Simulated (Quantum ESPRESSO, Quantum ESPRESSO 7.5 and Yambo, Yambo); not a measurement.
## LiBr (honeycomb monolayer): G0W0 with and without spin-orbit coupling

Aim: spinor G0W0 for LiBr (honeycomb monolayer) beside the scalar-relativistic result.

Calculated with Quantum ESPRESSO 7.5 and Yambo 5.3.0; PBE and many-body steps on it, plane waves.

## Step 1: The structure

The cell holds 2 atoms: 1 Li and 1 Br. Its edges and angles: a = 4.238 Å, b = 4.238 Å, c = 14.000 Å, α = 90.0°, β = 90.0°, γ = 120.0°. Vacuum lies along c.

The structure was relaxed with PBE. The runs that relaxed it are not among those shown.

## Step 2: Empty states on the mesh, 6×6×1 mesh, 182 bands

This step: Quantum ESPRESSO 7.5; DFT, PBE, plane waves, norm-conserving pseudopotentials.

The sums over transitions need many empty states on a uniform mesh; this step solves for them.

Input file pw.in:

```
&control
  calculation = 'nscf'
  prefix = 'x'
  outdir = 'o'
  pseudo_dir = 'pseudo'
/
&system
  ibrav = 0
  nat = 2
  ntyp = 2
  ecutwfc = 76.0
  nbnd = 182
  force_symmorphic = .true.
/
&electrons
  conv_thr = 1e-9
  electron_maxstep = 80
  diago_full_acc = .true.
  diago_thr_init = 5e-6
/
ATOMIC_SPECIES
  Li 6.94 Li.upf
  Br 79.904 Br.upf
CELL_PARAMETERS angstrom
  4.2378004608 -0.0000000002 0.0000000000
  -2.1189002302 3.6700428553 0.0000000000
  0.0000000000 0.0000000000 14.0000000000
ATOMIC_POSITIONS crystal
  Li 0.3333333333 0.6666666667 0.4998186375
  Br 0.6666666667 0.3333333333 0.5001813625
K_POINTS automatic
  6 6 1 0 0 0
```

Started as:

```console
> OMP_NUM_THREADS=1 mpirun -n 4 pw.x -nk 4 -in pw.in > pw.out
```

What it wrote:

```text
Program PWSCF v.7.5 starts

     This program is part of the open-source Quantum ESPRESSO suite
     for quantum simulation of materials; please cite
         "P. Giannozzi et al., J. Phys.:Condens. Matter 21 395502 (2009);
         "P. Giannozzi et al., J. Phys.:Condens. Matter 29 465901 (2017);
         "P. Giannozzi et al., J. Chem. Phys. 152 154105 (2020);
     in publications or presentations arising from this work. More details at

     Atomic positions and unit cell read from directory:
     o/x.save/

     Message from routine setup:
[...]
24.9424  25.1050  25.2905  25.8022  25.9110  26.0467  26.1777  26.3631
     [... 11 further rows ...]
    45.9886  46.0793  46.1535  46.2039  46.3393  46.6651  47.1829  47.3285
    48.0957  48.3244  48.3787  48.4153  48.5462  48.5662

          k =-0.0000-0.5774 0.0000 ( 16436 PWs)   bands (ev):

     [... further k-points ...]

     highest occupied, lowest unoccupied level (ev):    -4.9869    0.2836

     XML data file, pseudopotentials, collected wavefunctions

=------------------------------------------------------------------------------=
   JOB DONE.
=------------------------------------------------------------------------------=
```

It took 64 s on 4 MPI ranks of Arm Neoverse V1, shared host; peak memory 1.3 GiB.

This step gave:

```
gap                                                           : 5.271 eV
k of the valence top                                          : 0.3333, 0.3333, 0
k of the conduction bottom                                    : 0, 0, 0
least direct gap                                              : 5.456 eV
k points computed                                             : 7
lowest point of the top converged band, above the valence top : 52.4105 eV
```

On this mesh the gap is 5.271 eV.

The density comes from a self-consistent run that is not shown.

## Step 3: Conversion and set-up

This step: Yambo 5.3.0; conversion and set-up on PBE, plane waves, norm-conserving pseudopotentials.

The states are converted to the many-body program's format and the q mesh is built.

Started as:

```console
> (cd o/x.save; p2y > p2y.log; mv SAVE ../..); yambo > setup.log
```

What it wrote:

```text
 Yambo, version 5.3.0

 [02] CORE Variables Setup
 =========================

  [02.01] Unit cells
  ==================

  Cell kind             :  HCP
  Atoms in the cell     :  Li  Br
  number of Li atoms    :  1
  number of Br atoms    :  1

  List of atomic masses
  Mass of Li    :  6.940000
  Mass of Br    :  79.90400

  List of atomic coordinates    : [cc]
  Li1       : -0.14845E-09   4.6236       13.223      order 1
  Br1       :   4.00414   2.31179  13.23288  order 2

  Alat factors          :   8.00828   6.93538  26.45617 [a.u.]
[...]
BZ  Q-points                                      :   36

 K/Q-points units:
 rlu = crystal or reduced units; cc = cartesian coordinates; iku = interal k-units

 Q [1]          [rlu]:  0.000000  0.000000  0.000000
 Q [2]          [rlu]:  0.38429E-17  0.16667       0.0000
 Q [3]          [rlu]:  0.76857E-17  0.33333       0.0000
 Q [4]          [rlu]: -0.11529E-16 -0.50000       0.0000
 Q [5]          [rlu]:  0.166667  0.166667  0.000000
 Q [6]          [rlu]:  0.166667  0.333333  0.000000
 Q [7]          [rlu]:  0.333333  0.333333  0.000000

  [03.01] X indexes
  =================

   [03.01.01] Sigma indexes
   ========================

 [06] Game Over & Game summary
```

## Step 4: Scalar-relativistic

G0W0 replaces the xc potential by the self-energy, built once from these orbitals. Only a window of levels is corrected, while the sums run over the empty bands that the input names.

This step: G0W0 on PBE, plane waves, norm-conserving pseudopotentials.

Input file gw1.in:

```
HF_and_locXC
gw0
dyson
ppa
em1d
rim_cut
rim_w
RandQpts= 3000000
RandGvec= 100 RL
CUTGeo= "slab z"
RandGvecW= 9 RL
EXXRLvcs= 76 Ry
VXCRLvcs= 304 Ry
Chimod= "HARTREE"
% BndsRnXp
 1 | 182 |
%
NGsBlkXp= 10.5 Ry
% LongDrXp
 1 | 1 | 0 |
%
% GbndRnge
 1 | 182 |
%
DysSolver= "n"
ExtendOut
PPAPntXp= 27.21138 eV
% QPkrange
 7 | 7 | 9 | 12 |
 1 | 1 | 9 | 12 |
%
```

Started as:

```console
> OMP_NUM_THREADS=1 mpirun -n 4 yambo -F gw1.in -J gw1 -C gw1 > gw1.log
```

What it wrote:

```text
 Yambo, version 5.3.0

 [02] CORE Variables Setup
 =========================

  [... cell, symmetries and grids as in the set-up ...]

  [02.05] Energies & Occupations
  ==============================

  [X] === General ===
  [X] Electronic Temperature                        :  0.000000  0.000000 [eV K]
  [X] Bosonic    Temperature                        :  0.000000  0.000000 [eV K]
  [X] Finite Temperature mode                       : no
  [X] El. density                                   :  0.91852E+23 [cm-3]
  [X] Fermi Level                                   : -4.986948 [eV]

  [X] === Gaps and Widths ===
  [X] Conduction Band Min                           :  5.270514 [eV]
  [X] Valence Band Max                              :  0.000000 [eV]
  [X] Filled Bands                                  :  10
  [X] Empty Bands                                   :   11  182
  [X] Direct Gap                                    :  5.456467 [eV]
  [X] Direct Gap localized at k                     :  1
  [X] Indirect Gap                                  :  5.270514 [eV]
  [X] Indirect Gap between kpts                     :   7   1
  [X] Last valence band width                       :  0.303693 [eV]
  [X] 1st conduction band width                     :  2.039100 [eV]

 [03] Transferred momenta grid and indexing
 ==========================================

 IBZ Q-points                                      :   7
 BZ  Q-points                                      :   36

 K/Q-points units:
 rlu = crystal or reduced units; cc = cartesian coordinates; iku = interal k-units

 Q [1]          [rlu]:  0.000000  0.000000  0.000000
 Q [2]          [rlu]:  0.38429E-17  0.16667       0.0000
 Q [3]          [rlu]:  0.76857E-17  0.33333       0.0000
 Q [4]          [rlu]: -0.11529E-16 -0.50000       0.0000
 Q [5]          [rlu]:  0.166667  0.166667  0.000000
 Q [6]          [rlu]:  0.166667  0.333333  0.000000
 Q [7]          [rlu]:  0.333333  0.333333  0.000000

 [04] Coloumb potential Random Integration (RIM)
 ===============================================

 Performing RIM of v_slab

  [04.01] RIM initialization
  ==========================

  * Diagonal components only detected *

  8 x (sBL volume)        :  0.037514 [a.u.]
  sBZ random points       :  3000000
  Points outside the sBZ  :  24000829
  RL volume               :  0.168812 [a.u.]
  Integrated volume       :  0.168806 [a.u.]

  [04.02] RIM integrals
  =====================

  Gamma point sphere radius             :  0.035454 [a.u.]
  Points outside the sphere             :  2398884
  [Int_sBZ(q=0) 1/q^2]*(Vol_sBZ)^(-1/3) =:  7.363111
                                 should be <:  7.795600

  Summary of Coulomb integrals for non-metallic bands |Q|[au] RIM/Bare

  Q [1] 0.100000E-4 0.944521 * Q [2] 0.150994 0.945321
  Q [5] 0.261529 1.006885 * Q [3] 0.301987 1.012249
  Q [6] 0.399492 1.013943 * Q [4] 0.452981 1.012653
  Q [7] 0.523057 1.010462
  Non-periodic chartesian directions : none
  Optical renormalization            :  26.45617 [au]
  Polarizability dimension           : length

 [05] Coloumb potential CutOffslab
 =================================

 Cut directionsZ
 Slab Cutoff:Z
 Symmetry test passed : yes

 [06] Dipoles
 ============

  [06.01] Setup: observables and procedures
  =========================================

 [07] Dynamic Dielectric Matrix (PPA)
 ====================================

 [WR./gw1//ndb.pp]---------------------------------------------------------------
  Brillouin Zone Q/K grids (IBZ/BZ)                :    7   36    7   36
  RL vectors                                       :  19331 [WF]
  Coulomb cutoff potential                         : slab z
  Electronic Temperature                           :  0.000000 [K]
  Bosonic    Temperature                           :  0.000000 [K]
  PPA    diel. fun.  energies                      : Perdew, Burke & Ernzerhof(X)+Perdew, Burke & Ernzerhof(C)
  wavefunctions                                    : Perdew, Burke & Ernzerhof(X)+Perdew, Burke & Ernzerhof(C)
[...]
<9|nlXC|9> = -19.68508  0.44445E-17 <9|lXC|9> = -14.42210 -0.37763E-15
 <10|nlXC|10> = -19.68508  0.56718E-17 <10|lXC|10> = -14.42210  0.18882E-15
 <11|nlXC|11> = -2.299030  0.14995E-18 <11|lXC|11> = -4.917996 -0.47204E-16
 <12|nlXC|12> = -1.571244  0.89981E-19 <12|lXC|12> = -3.095996  0.23602E-16

  Corrections @ K [7] :  [eV]
 <9|nlXC|9> = -18.76788 -0.12117E-16 <9|lXC|9> = -13.38792 -0.23602E-16
 <10|nlXC|10> = -19.14872  0.17023E-16 <10|lXC|10> = -13.74814  0.94408E-16
 <11|nlXC|11> = -1.634341  0.32335E-19 <11|lXC|11> = -5.062445  0.94408E-16
 <12|nlXC|12> = -1.349596 -0.75022E-18 <12|lXC|12> = -4.231933  0.23602E-16

  [08.01] Hartree-Fock occupations report
  =======================================

  [Hartree-Fock] === General ===
  [Hartree-Fock] Electronic Temperature             :  0.000000  0.000000 [eV K]
  [Hartree-Fock] Bosonic    Temperature             :  0.000000  0.000000 [eV K]
  [Hartree-Fock] Finite Temperature mode            : no
  [Hartree-Fock] El. density                        :  0.91852E+23 [cm-3]
  [Hartree-Fock] Fermi Level                        : -4.986948 [eV]

  [Hartree-Fock] === Gaps and Widths ===
  [Hartree-Fock] Conduction Band Min                :  5.726417 [eV]
  [Hartree-Fock] Valence Band Max                   : -0.057240 [eV]
  [Hartree-Fock] Filled Bands                       :  10
  [Hartree-Fock] Empty Bands                        :   11  182
  [Hartree-Fock] Direct Gap                         :  6.030110 [eV]
  [Hartree-Fock] Direct Gap localized at k          :  2
  [Hartree-Fock] Indirect Gap                       :  5.783657 [eV]
  [Hartree-Fock] Indirect Gap between kpts          :   4   2
  [Hartree-Fock] Last valence band width            :  5.391696 [eV]
  [Hartree-Fock] 1st conduction band width          :  5.011300 [eV]

 [09] Dyson equation: Newton solver
 ==================================

  [09.01] RIM-W interpolation
  ===========================

  [WARNING] RIM-W works only for 2D semiconductors with slab cutoff
  Found compatible q grid: 2D
  q_min[ 1 ]:  0.16667      0.10994E-11   0.0000     [rlu]
   0.166667  0.083333  0.000000 [iku]
  q_min[ 2 ]:  0.38429E-17  0.16667       0.0000     [rlu]
   0.90825E-11  0.16667       0.0000     [iku]
  G-vectors :  13
  G-vectors loaded:  139
  Number of interpolated frequencies:  2

  Evaluating coefficients q = 0
  Evaluating coefficients q = 0

  [09.02] RIM-W integrals
  =======================

  8 x (sBL volume)        :  0.037514 [a.u.]
  sBZ random points       :  3000000
  Points outside the sBZ  :  24000829
  RL volume               :  0.168812 [a.u.]
  Integrated volume       :  0.168806 [a.u.]

  [09.03] RIM integrals
  =====================

  Comparison between head Wc = W - v averages: < Wc > [au] RIM-W/RIM

   < -Wc [Q = 1] > 0.623243E-2 0.290175E-5 * < -Wc [Q = 2] > 0.001947 0.001885
   < -Wc [Q = 3] > 0.443145E-3 0.436491E-3 * < -Wc [Q = 4] > 0.159717E-3 0.157832E-3
   < -Wc [Q = 5] > 0.623597E-3 0.614721E-3 * < -Wc [Q = 6] > 0.225800E-3 0.223675E-3
   < -Wc [Q = 7] > 0.114964E-3 0.114499E-3

  Comparison between head Wc = W - v averages: < Wc > [au] RIM-W/RIM

   < -Wc [G = 1,G`=0] > 0.623243E-2 0.290175E-5 * < -Wc [G = 2,G`=0] >-0.716005E-3  0.00000
   < -Wc [G = 3,G`=0] >-0.716005E-3  0.00000 * < -Wc [G = 4,G`=0] > 0.499407E-4  0.00000
   < -Wc [G = 5,G`=0] > 0.499407E-4  0.00000 * < -Wc [G = 6,G`=0] >-0.340991E-4  0.00000
   < -Wc [G = 7,G`=0] >-0.340991E-4  0.00000 * < -Wc [G = 8,G`=0] >-0.599811E-6  0.00000
   < -Wc [G = 9,G`=0] >-0.286871E-5  0.00000 * < -Wc [G = 10,G`=0] >-0.638002E-6  0.00000
   < -Wc [G = 11,G`=0] >-0.634166E-6  0.00000 * < -Wc [G = 12,G`=0] >-0.295849E-5  0.00000
   < -Wc [G = 13,G`=0] >-0.687053E-6  0.00000

 [10] G0W0 (W PPA)
 =================

 [  GW  ] Bands range     :    1  182
 [GW/PPA] G damping       :  0.100000 [eV]

 QP @ state[ 1 ] K range:  1  1
 QP @ state[ 1 ] b range:   9  12
 QP @ state[ 2 ] K range:   7   7
 QP @ state[ 2 ] b range:   9  12

  Sc/G bands                                       :    1  182
  Sc/G damping                                     :  0.100000 ev
  Sc bands terminator                              : no
  Sx RL components                                 :  16393

  QP @ state[ 1 ] K range                          :  1  1
  QP @ state[ 1 ] b range                          :   9  12
  QP @ state[ 2 ] K range                          :   7   7
  QP @ state[ 2 ] b range                          :   9  12
  GF energies kind                                 : Perdew, Burke & Ernzerhof(X)+Perdew, Burke & Ernzerhof(C)
  GF WF`s kind                                     : Perdew, Burke & Ernzerhof(X)+Perdew, Burke & Ernzerhof(C)
  Xs energies kind                                 : Perdew, Burke & Ernzerhof(X)+Perdew, Burke & Ernzerhof(C)
  Xs WF`s kind                                     : Perdew, Burke & Ernzerhof(X)+Perdew, Burke & Ernzerhof(C)

 [14] Game Over & Game summary
```

Hardware: 4 MPI ranks.

Numbers from this step:

```
G0W0 gap on the points computed              : 9.771 eV
starting gap on the mesh                     : 5.271 eV
k of the valence top                         : 0.3333, 0.3333, 0
k of the conduction bottom                   : 0, 0, 0
least direct G0W0 gap on the computed points : 9.849 eV
Z at the valence top                         : 0.8512
Z at the conduction bottom                   : 0.9175
```

The gap on the mesh goes from 5.27 eV to 9.77 eV, a correction of +4.50 eV.

## Step 5: Empty states on the mesh, 6×6×1 mesh, 364 bands

This step: Quantum ESPRESSO 7.5; DFT, PBE with spin-orbit coupling, plane waves, norm-conserving pseudopotentials.

pw.in, as its differences from that of step 2:

```diff
@@ -11,4 +11,6 @@
   ecutwfc = 76.0
-  nbnd = 182
+  nbnd = 364
   force_symmorphic = .true.
+  noncolin = .true.
+  lspinorb = .true.
 /
```

Started as:

```console
> OMP_NUM_THREADS=1 mpirun -n 4 pw.x -nk 4 -in pw.in > pw.out
```

What it wrote:

```text
[banner, memory and clock lines left out]
Program PWSCF v.7.5 starts

     Atomic positions and unit cell read from directory:
     o/x.save/

     Message from routine setup:
     using ibrav=0 with symmetry is DISCOURAGED, use correct ibrav instead

     G-vector sticks info

     bravais-lattice index     =            0
     lattice parameter (alat)  =       8.0083  a.u.
     unit-cell volume          =    1469.3873 (a.u.)^3
     number of atoms/cell      =            2
     number of atomic types    =            2
     number of electrons       =        20.00
[...]
[... 34 further rows ...]
[...]
47.4551  47.4551  47.5260  47.5260

          k = 0.0000 0.3849 0.0000 ( 16455 PWs)   bands (ev):

[...]
13.4977  13.4977  14.1717  14.1717  14.4630  14.4631  14.6792  14.6794
     [... 34 further rows ...]
    48.0920  48.0920  48.3231  48.3239  48.3776  48.3779  48.4166  48.4172
    48.5455  48.5455  48.5665  48.5668

          k =-0.0000-0.5774 0.0000 ( 16436 PWs)   bands (ev):

     [... further k-points ...]

     highest occupied, lowest unoccupied level (ev):    -4.9533    0.2838

     XML data file, pseudopotentials, collected wavefunctions
```

The job ended after 6.5 min (4 MPI ranks; peak memory 4.2 GiB).

This step gave:

| Item | Value |
| --- | --- |
| gap | 5.237 eV |
| k of the valence top | 0.3333, 0.3333, 0 |
| k of the conduction bottom | 0, 0, 0 |
| least direct gap | 5.295 eV |
| k points computed | 7 |
| lowest point of the top converged band, above the valence top | 52.3772 eV |

On this mesh the gap is 5.237 eV.

The density comes from a self-consistent run that is not shown, made with spin-orbit coupling and fully relativistic files.

(Part 1 of 2 ends here.)

[Paths, hosts, dates, memory and timing lines, banners, echoed tables and standing remarks are left out of the program output.]

[Logs are printed without paths, hosts, clocks, repeated set-up lines and the standing remarks that a program may print on its own settings, such as how far it seeks lower states.]

[Runs of the session that timed out or met a known fault of the program may be left out.]

[Hosts, paths, dates, database ids (printed as entryN), source tags and the programs' standing remarks are cut or masked in the printed files.]
